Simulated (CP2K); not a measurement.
# Near-edge X-ray absorption of carbon suboxide by TDDFT, part 2 of 2

Aim: the absorption lines of gas-phase carbon suboxide (C K and O K edges), atom by atom, and how they depend on functional, basis and the core-level correction.

CP2K 2026.2; core excitations of carbon suboxide by linear-response TDDFT with core-valence separation.

So far. Step 2 (Geometry): The optimisation converged. Bond lengths (Å): O1–C2 1.177, C2–C3 1.280, C3–C4 1.280, C4–O5 1.177. Step 4 (GW2X correction, C K edge): Against PBEh(45%) in aug-cc-pVTZ, the leading lines move by +4.56 eV (C2, to 287.56) and +4.10 eV (C3, to 289.71).

## (5) O K edge, PBEh(45%), aug-cc-pVTZ

Level of this step: core excitations by linear-response TDDFT with core-valence separation, all-electron GAPW, PBEh(45%) (CP2K).

One atom of each bonding pattern is excited: O1 (bonded to C), counted 2 times.

Input file run.inp:

```
&GLOBAL
  PROJECT mol
  RUN_TYPE ENERGY
  PRINT_LEVEL LOW
  PREFERRED_DIAG_LIBRARY SCALAPACK
&END GLOBAL
&FORCE_EVAL
  &DFT
    BASIS_SET_FILE_NAME EMSL_BASIS_SETS
    POTENTIAL_FILE_NAME POTENTIAL
    AUTO_BASIS RI_XAS MEDIUM
    CHARGE 0
    &MGRID
      CUTOFF 300
      REL_CUTOFF 50
      NGRIDS 5
    &END MGRID
    &QS
      METHOD GAPW
    &END QS
    &POISSON
      PERIODIC NONE
      PSOLVER WAVELET
    &END POISSON
    &SCF
      SCF_GUESS RESTART
      EPS_SCF 1.0E-07
      MAX_SCF 60
    &END SCF
    &XC
      &XC_FUNCTIONAL
        &HYB_GGA_XC_PBEH
          _BETA 0.45
        &END HYB_GGA_XC_PBEH
      &END XC_FUNCTIONAL
      &HF
        FRACTION 0.45
        &MEMORY
          MAX_MEMORY 3600
        &END MEMORY
      &END HF
    &END XC
    &XAS_TDP
      &DONOR_STATES
        DEFINE_EXCITED BY_INDEX
        ATOM_LIST 1
        STATE_TYPES 1s
        N_SEARCH 5
        LOCALIZE
      &END DONOR_STATES
      TAMM_DANCOFF T
      N_EXCITED 30
      GRID O 150 200
      &KERNEL
        RI_REGION 3
        &XC_FUNCTIONAL
          &HYB_GGA_XC_PBEH
            _BETA 0.45
          &END HYB_GGA_XC_PBEH
        &END XC_FUNCTIONAL
        &EXACT_EXCHANGE
          FRACTION 0.45
        &END EXACT_EXCHANGE
      &END KERNEL
    &END XAS_TDP
    &LOCALIZE
    &END LOCALIZE
  &END DFT
  &SUBSYS
    &CELL
      ABC 13 13 13
      PERIODIC NONE
    &END CELL
    &TOPOLOGY
      &CENTER_COORDINATES
      &END CENTER_COORDINATES
    &END TOPOLOGY
    &COORD
      O    -2.179573   -0.221823    1.112891
      C    -1.135311   -0.116370    0.580432
      C    -0.000000   -0.000000   -0.000000
      C     1.135311    0.116370   -0.580432
      O     2.179573    0.221823   -1.112891
    &END COORD
    &KIND O
      BASIS_SET aug-cc-pVTZ
      POTENTIAL ALL
    &END KIND
    &KIND C
      BASIS_SET aug-cc-pVTZ
      POTENTIAL ALL
    &END KIND
  &END SUBSYS
&END FORCE_EVAL
```

On the command line:

```bash
$ OMP_NUM_THREADS=2 cp2k.psmp -i run.inp -o run.out
```

Numbers of over 12 decimals in the logs are rounded to 6 here.

Output:

```text
 [... SCF ...]
 Total energy:                                              -264.513715
 [...]
  # Start of calculations for donor state of type 1s for atom   1 of kind O
    The following localized MO(s) have been associated with the donor state(s)
    based on the overlap with the components of a minimal STO basis:
                                             Spin   MO index     overlap(sum)
                                                1          2          1.00088
    The next best overlap for spin 1 is 0.00000 for MO with index    1
    Mulliken population analysis retricted to the associated MO(s) yields:
                                                  Spin  MO index     charge
                                                     1         2      1.001
    Calculations done:
    First singlet XAS excitation energy (eV):                528.851879
  !===========================================================================!
  !     End of TDDFPT driven X-rays absorption spectroscopy calculations      !
  !===========================================================================!
 ENERGY| Total FORCE_EVAL ( QS ) energy [hartree]           -264.513715
```

Run time: 24 s. Hardware: 2 threads of Arm Neoverse V2, shared host; peak memory 2.9 GiB; 43 s of CPU time.

230 basis functions. The leading line of an atom is its first one with 35 % of the strongest within 2.5 eV of its lowest line over the strength cut. The first lines with a strength over 0.0015, states within 0.01 eV together:

| atom | energy (eV) | states | strength, one atom |
| --- | --- | --- | --- |
| O1 (bonded to C), 2 alike | 528.85 | 2 | 0.0644 |
|  | 532.88 | 1 | 0.0027 |
|  | 534.55 | 2 | 0.0026 |
|  | 535.21 | 1 | 0.0112 |
|  | 535.53 | 1 | 0.0099 |
|  | 535.82 | 2 | 0.0022 |
|  | 537.25 | 2 | 0.0120 |

On this uncorrected scale the thresholds (GW2X ionisation energy less its shift, from the run below) lie at O1 535.2 eV; lines above them are discretised continuum.

Broadened with Gaussians of full width 0.5 eV, alike atoms added (oscillator strength per eV; rows of zeros left out):

```csv
E (eV),sum
528.25,0.004
528.50,0.061
528.75,0.215
529.00,0.190
529.25,0.042
529.50,0.002
532.50,0.002
532.75,0.008
533.00,0.009
533.25,0.002
534.00,0.001
534.25,0.005
534.50,0.011
534.75,0.011
535.00,0.029
535.25,0.058
535.50,0.056
535.75,0.031
536.00,0.009
536.25,0.001
536.75,0.004
537.00,0.029
537.25,0.058
537.50,0.032
537.75,0.008
538.00,0.018
538.25,0.033
538.50,0.021
538.75,0.021
539.00,0.034
539.25,0.016
539.50,0.002
539.75,0.001
540.50,0.001
540.75,0.003
```

## (6) GW2X correction, O K edge

Changed: GW2X switched on. The orbitals of the earlier run with this functional and basis are copied in, so most of the SCF is skipped.

run.inp: that of step 5 with these lines changed.

```diff
@@ -64,2 +64,4 @@
       &END KERNEL
+      &GW2X
+      &END GW2X
     &END XAS_TDP
```

Output:

```text
 [... SCF ...]
 Total energy:                                              -264.513715
 [...]
  # Start of calculations for donor state of type 1s for atom   1 of kind O
    The following localized MO(s) have been associated with the donor state(s)
    based on the overlap with the components of a minimal STO basis:
                                             Spin   MO index     overlap(sum)
                                                1          2          1.00088
[...]
4                        0.000760
      Final GW2X shift for this donor MO (eV):   2.415148
    Calculations done:
    First singlet XAS excitation energy (eV):                531.267026
    Ionization potentials for XPS (GW2X):                    537.613173
  !===========================================================================!
  !     End of TDDFPT driven X-rays absorption spectroscopy calculations      !
  !===========================================================================!
 ENERGY| Total FORCE_EVAL ( QS ) energy [hartree]           -263.353912
```

Elapsed: 27 s, on 2 threads; peak memory 3.2 GiB; 47 s of CPU time.

The closing ENERGY line (-263.354 Ha) differs from the SCF total energy (-264.514 Ha); it is printed after the GW2X step and isn't used here.

Against PBEh(45%) in aug-cc-pVTZ, the leading line moves by +2.42 eV, to 531.27 eV.

| atom | GW2X shift (eV) | core ionisation energy (eV) | leading line (eV) | term value (eV) |
| --- | --- | --- | --- | --- |
| O1 | 2.42 | 537.61 | 531.27 | 6.34 |

## (7) Another functional, O K edge

Changed: functional from PBEh(45%) to PBE0.

run.inp: that of step 5 with these lines changed.

```diff
@@ -25,3 +25,3 @@
     &SCF
-      SCF_GUESS RESTART
+      SCF_GUESS ATOMIC
       EPS_SCF 1.0E-07
@@ -32,3 +32,2 @@
         &HYB_GGA_XC_PBEH
-          _BETA 0.45
         &END HYB_GGA_XC_PBEH
@@ -36,3 +35,3 @@
       &HF
-        FRACTION 0.45
+        FRACTION 0.25
         &MEMORY
@@ -57,3 +56,2 @@
           &HYB_GGA_XC_PBEH
-            _BETA 0.45
           &END HYB_GGA_XC_PBEH
@@ -61,3 +59,3 @@
         &EXACT_EXCHANGE
-          FRACTION 0.45
+          FRACTION 0.25
         &END EXACT_EXCHANGE
```

Output:

```text
 [... SCF ...]
 Total energy:                                              -264.525810
 [...]
  # Start of calculations for donor state of type 1s for atom   1 of kind O
    The following localized MO(s) have been associated with the donor state(s)
    based on the overlap with the components of a minimal STO basis:
                                             Spin   MO index     overlap(sum)
                                                1          1          1.00167
    The next best overlap for spin 1 is 0.00000 for MO with index    1
    Mulliken population analysis retricted to the associated MO(s) yields:
                                                  Spin  MO index     charge
                                                     1         1      1.002
    Calculations done:
    First singlet XAS excitation energy (eV):                520.619871
  !===========================================================================!
  !     End of TDDFPT driven X-rays absorption spectroscopy calculations      !
  !===========================================================================!
 ENERGY| Total FORCE_EVAL ( QS ) energy [hartree]           -264.525810
```

Run time: 66 s. Hardware: 2 threads; peak memory 2.9 GiB.

Against PBEh(45%) in aug-cc-pVTZ, the leading line moves by -8.23 eV, to 520.62 eV; the strength of O1's goes from 0.0644 to 0.0496. The next line of O1 over the strength cut lies 4.58 eV higher, against 4.03.

## (8) Another basis, C K edge

Changed: basis from aug-cc-pVTZ to pc-1.

Input file run.inp:

```
&GLOBAL
  PROJECT mol
  RUN_TYPE ENERGY
  PRINT_LEVEL LOW
  PREFERRED_DIAG_LIBRARY SCALAPACK
&END GLOBAL
&FORCE_EVAL
  &DFT
    BASIS_SET_FILE_NAME EMSL_BASIS_SETS
    POTENTIAL_FILE_NAME POTENTIAL
    AUTO_BASIS RI_XAS MEDIUM
    CHARGE 0
    &MGRID
      CUTOFF 300
      REL_CUTOFF 50
      NGRIDS 5
    &END MGRID
    &QS
      METHOD GAPW
    &END QS
    &POISSON
      PERIODIC NONE
      PSOLVER WAVELET
    &END POISSON
    &SCF
      SCF_GUESS ATOMIC
      EPS_SCF 1.0E-07
      MAX_SCF 60
    &END SCF
    &XC
      &XC_FUNCTIONAL
        &HYB_GGA_XC_PBEH
          _BETA 0.45
        &END HYB_GGA_XC_PBEH
      &END XC_FUNCTIONAL
      &HF
        FRACTION 0.45
        &MEMORY
          MAX_MEMORY 3600
        &END MEMORY
      &END HF
    &END XC
    &XAS_TDP
      &DONOR_STATES
        DEFINE_EXCITED BY_INDEX
        ATOM_LIST 2 3
        STATE_TYPES 1s 1s
        N_SEARCH 5
        LOCALIZE
      &END DONOR_STATES
      TAMM_DANCOFF T
      N_EXCITED 30
      GRID C 150 200
      &KERNEL
        RI_REGION 3
        &XC_FUNCTIONAL
          &HYB_GGA_XC_PBEH
            _BETA 0.45
          &END HYB_GGA_XC_PBEH
        &END XC_FUNCTIONAL
        &EXACT_EXCHANGE
          FRACTION 0.45
        &END EXACT_EXCHANGE
      &END KERNEL
    &END XAS_TDP
    &LOCALIZE
    &END LOCALIZE
  &END DFT
  &SUBSYS
    &CELL
      ABC 13 13 13
      PERIODIC NONE
    &END CELL
    &TOPOLOGY
      &CENTER_COORDINATES
      &END CENTER_COORDINATES
    &END TOPOLOGY
    &COORD
      O    -2.179573   -0.221823    1.112891
      C    -1.135311   -0.116370    0.580432
      C    -0.000000   -0.000000   -0.000000
      C     1.135311    0.116370   -0.580432
      O     2.179573    0.221823   -1.112891
    &END COORD
    &KIND O
      BASIS_SET pc-1
      POTENTIAL ALL
    &END KIND
    &KIND C
      BASIS_SET pc-1
      POTENTIAL ALL
    &END KIND
  &END SUBSYS
&END FORCE_EVAL
```

Output:

```text
 [... SCF ...]
 Total energy:                                              -264.359215
 [...]
  # Start of calculations for donor state of type 1s for atom   2 of kind C
    The following localized MO(s) have been associated with the donor state(s)
    based on the overlap with the components of a minimal STO basis:
                                             Spin   MO index     overlap(sum)
                                                1          4          0.99556
[...]
Mulliken population analysis retricted to the associated MO(s) yields:
                                                  Spin  MO index     charge
                                                     1         5      0.997
    Calculations done:
    First singlet XAS excitation energy (eV):                281.277394
  !===========================================================================!
  !     End of TDDFPT driven X-rays absorption spectroscopy calculations      !
  !===========================================================================!
 ENERGY| Total FORCE_EVAL ( QS ) energy [hartree]           -264.359215
```

Wall time 29 s (2 threads); peak memory 1.2 GiB.

Against PBEh(45%) in aug-cc-pVTZ, the leading lines move by +0.34 eV (C2, to 283.34) and +0.36 eV (C3, to 285.97); the strength of C2's goes from 0.1327 to 0.1381. The next line of C2 over the strength cut lies 8.02 eV higher, against 6.59.

| atom | energy (eV) | states | strength, one atom |
| --- | --- | --- | --- |
| C2 (bonded to C and O), 2 alike | 283.34 | 2 | 0.1381 |
|  | 291.36 | 2 | 0.0460 |
|  | 292.06 | 1 | 0.0091 |
|  | 295.79 | 1 | 0.0314 |
| C3 (bonded to 2 C) | 285.97 | 2 | 0.1355 |
|  | 287.28 | 1 | 0.0328 |
|  | 293.11 | 2 | 0.0489 |
|  | 294.19 | 1 | 0.0379 |

## (9) Another basis, O K edge

Changed: basis from aug-cc-pVTZ to pc-1. The orbitals of the earlier run with this functional and basis are copied in, so most of the SCF is skipped.

run.inp: that of step 5 with these lines changed.

```diff
@@ -85,3 +85,3 @@
     &KIND O
-      BASIS_SET aug-cc-pVTZ
+      BASIS_SET pc-1
       POTENTIAL ALL
@@ -89,3 +89,3 @@
     &KIND C
-      BASIS_SET aug-cc-pVTZ
+      BASIS_SET pc-1
       POTENTIAL ALL
```

Output:

```text
 [... SCF ...]
 Total energy:                                              -264.359215
 [...]
  # Start of calculations for donor state of type 1s for atom   1 of kind O
    The following localized MO(s) have been associated with the donor state(s)
    based on the overlap with the components of a minimal STO basis:
                                             Spin   MO index     overlap(sum)
                                                1          2          0.99870
    The next best overlap for spin 1 is 0.00000 for MO with index    1
    Mulliken population analysis retricted to the associated MO(s) yields:
                                                  Spin  MO index     charge
                                                     1         2      0.999
    Calculations done:
    First singlet XAS excitation energy (eV):                528.559437
  !===========================================================================!
  !     End of TDDFPT driven X-rays absorption spectroscopy calculations      !
  !===========================================================================!
 ENERGY| Total FORCE_EVAL ( QS ) energy [hartree]           -264.359215
```

Wall time 5.7 s (2 threads); peak memory 1.1 GiB; 8.2 s of CPU time.

Against PBEh(45%) in aug-cc-pVTZ, the leading line moves by -0.29 eV, to 528.56 eV. The next line of O1 over the strength cut lies 5.60 eV higher, against 4.03.

| atom | energy (eV) | states | strength, one atom |
| --- | --- | --- | --- |
| O1 (bonded to C), 2 alike | 528.56 | 2 | 0.0653 |
|  | 534.16 | 1 | 0.0196 |
|  | 537.02 | 2 | 0.0136 |
|  | 537.23 | 1 | 0.0026 |

## (10) Full TDDFT, C K edge

Changed: the Tamm–Dancoff approximation dropped. The orbitals of the earlier run with this functional and basis are copied in, so most of the SCF is skipped.

Input file run.inp:

```
&GLOBAL
  PROJECT mol
  RUN_TYPE ENERGY
  PRINT_LEVEL LOW
  PREFERRED_DIAG_LIBRARY SCALAPACK
&END GLOBAL
&FORCE_EVAL
  &DFT
    BASIS_SET_FILE_NAME EMSL_BASIS_SETS
    POTENTIAL_FILE_NAME POTENTIAL
    AUTO_BASIS RI_XAS MEDIUM
    CHARGE 0
    &MGRID
      CUTOFF 300
      REL_CUTOFF 50
      NGRIDS 5
    &END MGRID
    &QS
      METHOD GAPW
    &END QS
    &POISSON
      PERIODIC NONE
      PSOLVER WAVELET
    &END POISSON
    &SCF
      SCF_GUESS RESTART
      EPS_SCF 1.0E-07
      MAX_SCF 60
    &END SCF
    &XC
      &XC_FUNCTIONAL
        &HYB_GGA_XC_PBEH
          _BETA 0.45
        &END HYB_GGA_XC_PBEH
      &END XC_FUNCTIONAL
      &HF
        FRACTION 0.45
        &MEMORY
          MAX_MEMORY 3600
        &END MEMORY
      &END HF
    &END XC
    &XAS_TDP
      &DONOR_STATES
        DEFINE_EXCITED BY_INDEX
        ATOM_LIST 2 3
        STATE_TYPES 1s 1s
        N_SEARCH 5
        LOCALIZE
      &END DONOR_STATES
      TAMM_DANCOFF F
      N_EXCITED 30
      GRID C 150 200
      &KERNEL
        RI_REGION 3
        &XC_FUNCTIONAL
          &HYB_GGA_XC_PBEH
            _BETA 0.45
          &END HYB_GGA_XC_PBEH
        &END XC_FUNCTIONAL
        &EXACT_EXCHANGE
          FRACTION 0.45
        &END EXACT_EXCHANGE
      &END KERNEL
    &END XAS_TDP
    &LOCALIZE
    &END LOCALIZE
  &END DFT
  &SUBSYS
    &CELL
      ABC 13 13 13
      PERIODIC NONE
    &END CELL
    &TOPOLOGY
      &CENTER_COORDINATES
      &END CENTER_COORDINATES
    &END TOPOLOGY
    &COORD
      O    -2.179573   -0.221823    1.112891
      C    -1.135311   -0.116370    0.580432
      C    -0.000000   -0.000000   -0.000000
      C     1.135311    0.116370   -0.580432
      O     2.179573    0.221823   -1.112891
    &END COORD
    &KIND O
      BASIS_SET aug-cc-pVTZ
      POTENTIAL ALL
    &END KIND
    &KIND C
      BASIS_SET aug-cc-pVTZ
      POTENTIAL ALL
    &END KIND
  &END SUBSYS
&END FORCE_EVAL
```

Output:

```text
 [... SCF ...]
 Total energy:                                              -264.513715
 [...]
  # Start of calculations for donor state of type 1s for atom   2 of kind C
    The following localized MO(s) have been associated with the donor state(s)
    based on the overlap with the components of a minimal STO basis:
                                             Spin   MO index     overlap(sum)
                                                1          4          1.02725
[...]
Mulliken population analysis retricted to the associated MO(s) yields:
                                                  Spin  MO index     charge
                                                     1         5      1.012
    Calculations done:
    First singlet XAS excitation energy (eV):                281.153892
  !===========================================================================!
  !     End of TDDFPT driven X-rays absorption spectroscopy calculations      !
  !===========================================================================!
 ENERGY| Total FORCE_EVAL ( QS ) energy [hartree]           -264.513715
```

Elapsed: 30 s, on 2 threads; peak memory 3 GiB; 54 s of CPU time.

Against PBEh(45%) in aug-cc-pVTZ, the leading lines move by -0.01 eV (C2, to 282.99) and 0.00 eV (C3, to 285.61).

## (11) The C K edge level by level

| level | exact exchange (%) | C2 (eV) | C3 (eV) |
| --- | --- | --- | --- |
| PBEh(45%) | 45 | 283.00 | 285.61 |
| PBEh(45%) + GW2X | 45 | 287.56 | 289.71 |

Leading lines.

## (12) The O K edge level by level

| level | exact exchange (%) | O1 (eV) |
| --- | --- | --- |
| PBE0 | 25 | 520.62 |
| PBEh(45%) | 45 | 528.85 |
| PBEh(45%) + GW2X | 45 | 531.27 |

Leading lines.

## (13) What came out

```yaml
c_1s_ionisation_energy_pbeh_45_gw2x: C2 295.08 and C3 290.98 eV
o_1s_ionisation_energy_pbeh_45_gw2x: O1 537.61 eV
c_k_edge_leading_lines_pbeh_45_gw2x: C2 287.56 eV and C3 289.71 eV
o_k_edge_leading_lines_pbeh_45_gw2x: O1 531.27 eV
```

At PBEh(45%) + GW2X the leading lines run from C2 (bonded to C and O) to C3 (bonded to 2 C) over 2.15 eV. At the O K edge the leading line of O1 moves from 520.6 eV (PBE0) to 528.9 eV (PBEh(45%)); with GW2X it lies at 531.3 eV (PBEh(45%)). Not shown: BHandHLYP at the C K edge, which gave a spurious low root or one that runs against the share of exact exchange. Lines are vertical, at one geometry, with no vibrational structure. GW2X ionisation energies and lines can be off by 1 to 2 eV either way, and a good line position may hide errors that cancel. These values hold no scalar relativity, about 0.1 eV for C 1s. Rydberg lines, and the discretised continuum above threshold, depend on the basis and the box.

[Banner, clock and machine lines of the logs are left out without a mark of their own.]

[Logs are printed without paths, hosts, clocks, repeated set-up lines and the standing remarks that a program may print on its own settings, such as how far it seeks lower states.]

[Hosts, paths, dates, database ids (printed as entryN), source tags and the programs' standing remarks are cut or masked in the printed files.]
